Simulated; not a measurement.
# CsPbCl3 (model cell, started as cubic perovskite with Pb in the octahedra), mode at q = (-0.5, -0.5, -0.5) of 47.9i cm⁻¹, pattern of space group no. 74: energy from the parent against largest atomic shift, fitted and tested on a withheld row

System: CsPbCl3 (model cell, started as cubic perovskite with Pb in the octahedra), mode at q = (-0.5, -0.5, -0.5) of 47.9i cm⁻¹, pattern of space group no. 74, 2 Cs, 2 Pb and 6 Cl in the cell. Cell as run: a = 7.946, b = 7.946, c = 7.946 Å, angles 90.0, 60.0, 60.0°, 10 atoms. From the study “CsPbCl3 (model cell, started as cubic perovskite with Pb in the octahedra): following an unstable mode”.

Method: DFT PBEsol, scalar-relativistic, plane waves, PAW; PAW set soft_1. Settings shared by all rows: cutoff 420 eV. Of the 4 patterns followed to their end from this parent, this one ends 0.503 meV/atom above the lowest, I4/mcm. Another end point lies within 1 meV/atom; how such a difference moves with mesh and cutoff was not tested. Each path keeps the symmetry of its pattern, so a lower phase may lie along a pattern not tried. Spin-orbit coupling is left out, which can matter for the heavy elements here. The starting cell was built on a prototype and not taken from a measurement, so the phase need not exist.

Results; the value marked ? is withheld:

```
largest atomic shift (Å)  energy from the parent (meV/atom)
                       0                               0.00
                    0.04                              -0.10
                    0.08                              -0.38
                    0.14                              -1.14
                    0.22                                  ?
                    0.32                              -5.20
                    0.45                              -8.51
                     0.6                             -10.12
```

Fit the rows given and predict the energy from the parent at largest atomic shift = 0.22 Å.

**Law.** Measured from the parent, where it is zero, the energy is expanded in even powers of the amplitude, as for a mode whose two signs are alike. In symbols, E = c2 u² + c4 u⁴ + c6 u⁶, with energy from the parent in meV/atom.

**Fit.** Least squares on 6 rows gives c2 = -59.7249, c4 = 86.9215 and c6 = 2.4829.

```
largest atomic shift (Å)  computed      fit  computed − fit
                    0.04     -0.10   -0.095          -0.005
                    0.08     -0.38   -0.379          -0.001
                    0.14     -1.14   -1.137          -0.003
                    0.32     -5.20   -5.202           0.002
                    0.45     -8.51   -8.509          -0.001
                     0.6    -10.12  -10.120           0.000
```

The quadratic term is negative, so the parent is unstable along this mode; the fit's minimum lies at u = 0.582 Å, 10.2 meV/atom down.

**Prediction.** At largest atomic shift = 0.22 Å the law predicts -2.687 meV/atom. The computed value is -2.69 meV/atom, within one unit of its last digit of the prediction. The row lies between fitted rows, so this is an interpolation. The miss is of the size of the rounding of the printed values.

Measured cost of this study's runs, whether or not they are used above (PBEsol, CsPbCl3, cutoff 420 eV), all on 4 threads of Intel Xeon Platinum 8375C at 2.90GHz (Ice Lake), shared host:

| run | atoms | k-mesh | q-mesh | runs | wall time |
| --- | --- | --- | --- | --- | --- |
| SCF | 5 | 4×4×4 | – | 1 | 2.8 s |
| cell relaxation | 5 | 6×6×6 | – | 2 | 4 to 7.4 s each |
| DFPT phonons | 5 | 6×6×6 | – | 1 | 96 s |
| cell relaxation | 5 | 8×8×8 | – | 1 | 4.7 s |
| DFPT phonons | 5 | 8×8×8 | – | 1 | 2.8 min |
| DFPT phonons | 5 | 8×8×8 | 2×2×2 | 1 | 5.5 min |
| SCF | 10 | 6×6×6 | – | 24 | 5.8 to 26 s each |
| cell relaxation | 10 | 6×6×6 | – | 4 | 20 to 71 s each |
| DFPT phonons | 10 | 6×6×6 | – | 2 | 14 to 17 min each |

[Logs are printed without paths, hosts, clocks, repeated set-up lines and the standing remarks that a program may print on its own settings, such as how far it seeks lower states.]

[Hosts, paths, dates, database ids (printed as entryN), source tags and the programs' standing remarks are cut or masked in the printed files.]
